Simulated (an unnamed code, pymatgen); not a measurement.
# Indexing a powder pattern

Radiation: neutrons of λ = 1.909 Å. One phase. Its formula is LuSc3.

Simulated with pymatgen: kinematic powder neutron diffraction, constant wavelength, bound coherent scattering lengths of natural elements, Lorentz factor 1/(sin² θ cos θ), nuclear scattering alone; no thermal factor. Listed are all lines between 0° and 90°.

2θ in degrees (relative intensity): 23.575 (0.9), 26.319 (3.1), 33.446 (1.0), 41.328 (100), 43.162 (1.2), 48.025 (38), 48.229 (19), 54.172 (0.8), 55.587 (1.6), 59.963 (0.7), 66.533 (1.2), 66.698 (0.6), 70.268 (22), 70.429 (43), 75.276 (0.5), 75.590 (0.1), 76.470 (0.5), 80.094 (0.5), 84.919 (69), 85.224 (34), 86.156 (0.5), 86.308 (0.9), 89.784 (33)

**Task.** Index the lines, give the cell and say what the absences tell of the space group.

The lines index on tetragonal axes, where 1/d² = (h² + k²)/a² + l²/c². Least squares over the listed lines gives 1/a² = 0.045440 and 1/c² = 0.011451 Å⁻².

| 2θ (°) | 1/d² obs | hkl | 1/d² calc |
| --- | --- | --- | --- |
| 23.575 | 0.04580 | 002 | 0.04580 |
| 26.319 | 0.05689 | 101 | 0.05689 |
| 33.446 | 0.09088 | 110 | 0.09088 |
| 41.328 | 0.13668 | 112 | 0.13668 |
| 43.162 | 0.14849 | 103 | 0.14850 |
| 48.025 | 0.18176 | 200 | 0.18176 |
| 48.229 | 0.18322 | 004 | 0.18321 |
| 54.172 | 0.22756 | 202 | 0.22756 |
| 55.587 | 0.23865 | 211 | 0.23865 |
| 59.963 | 0.27410 | 114 | 0.27409 |
| 66.533 | 0.33026 | 213 | 0.33026 |
| 66.698 | 0.33171 | 105 | 0.33171 |
| 70.268 | 0.36352 | 220 | 0.36352 |
| 70.429 | 0.36497 | 204 | 0.36497 |

(The table shows the first 14 lines; the rest index alike.) Cell: a = 4.6912 Å, c = 9.3450 Å; volume 205.7 Å³.

All indices obey h+k+l=2n, so the lattice is body-centred (I). The space group sets no further condition on zones or rows. Absences alone leave I4, I-4, I4/m, I422, I4mm, I-4m2, I-42m and I4/mmm; intensities must choose among them.

In the model, 2 formula units of LuSc3 fill the cell, 25.7 Å³ a site, density 5.00 g/cm³.

Structure used (LuSc3, I4/mmm (no. 139)):

| site | atom | x | y | z |
| --- | --- | --- | --- | --- |
| 2a | Lu | 0 | 0 | 0 |
| 2b | Sc | 1/2 | 1/2 | 0 |
| 4d | Sc | 1/2 | 0 | 1/4 |

A made-up structure: cell and coordinates come from a PBE relaxation of a made-up starting structure.

Run times and hardware (LuSc3), all on 4 threads of Arm Neoverse V2, shared host:

| program | run | level | atoms | k-mesh | cutoff | wall time |
| --- | --- | --- | --- | --- | --- | --- |
| pymatgen | neutron powder pattern | – | – | – | – | 1.1 s |
| unnamed code | cell relaxation | PBE | 4 | 8×8×8 | 420 eV | 18 s |

[A formula made up here can match a known compound.]
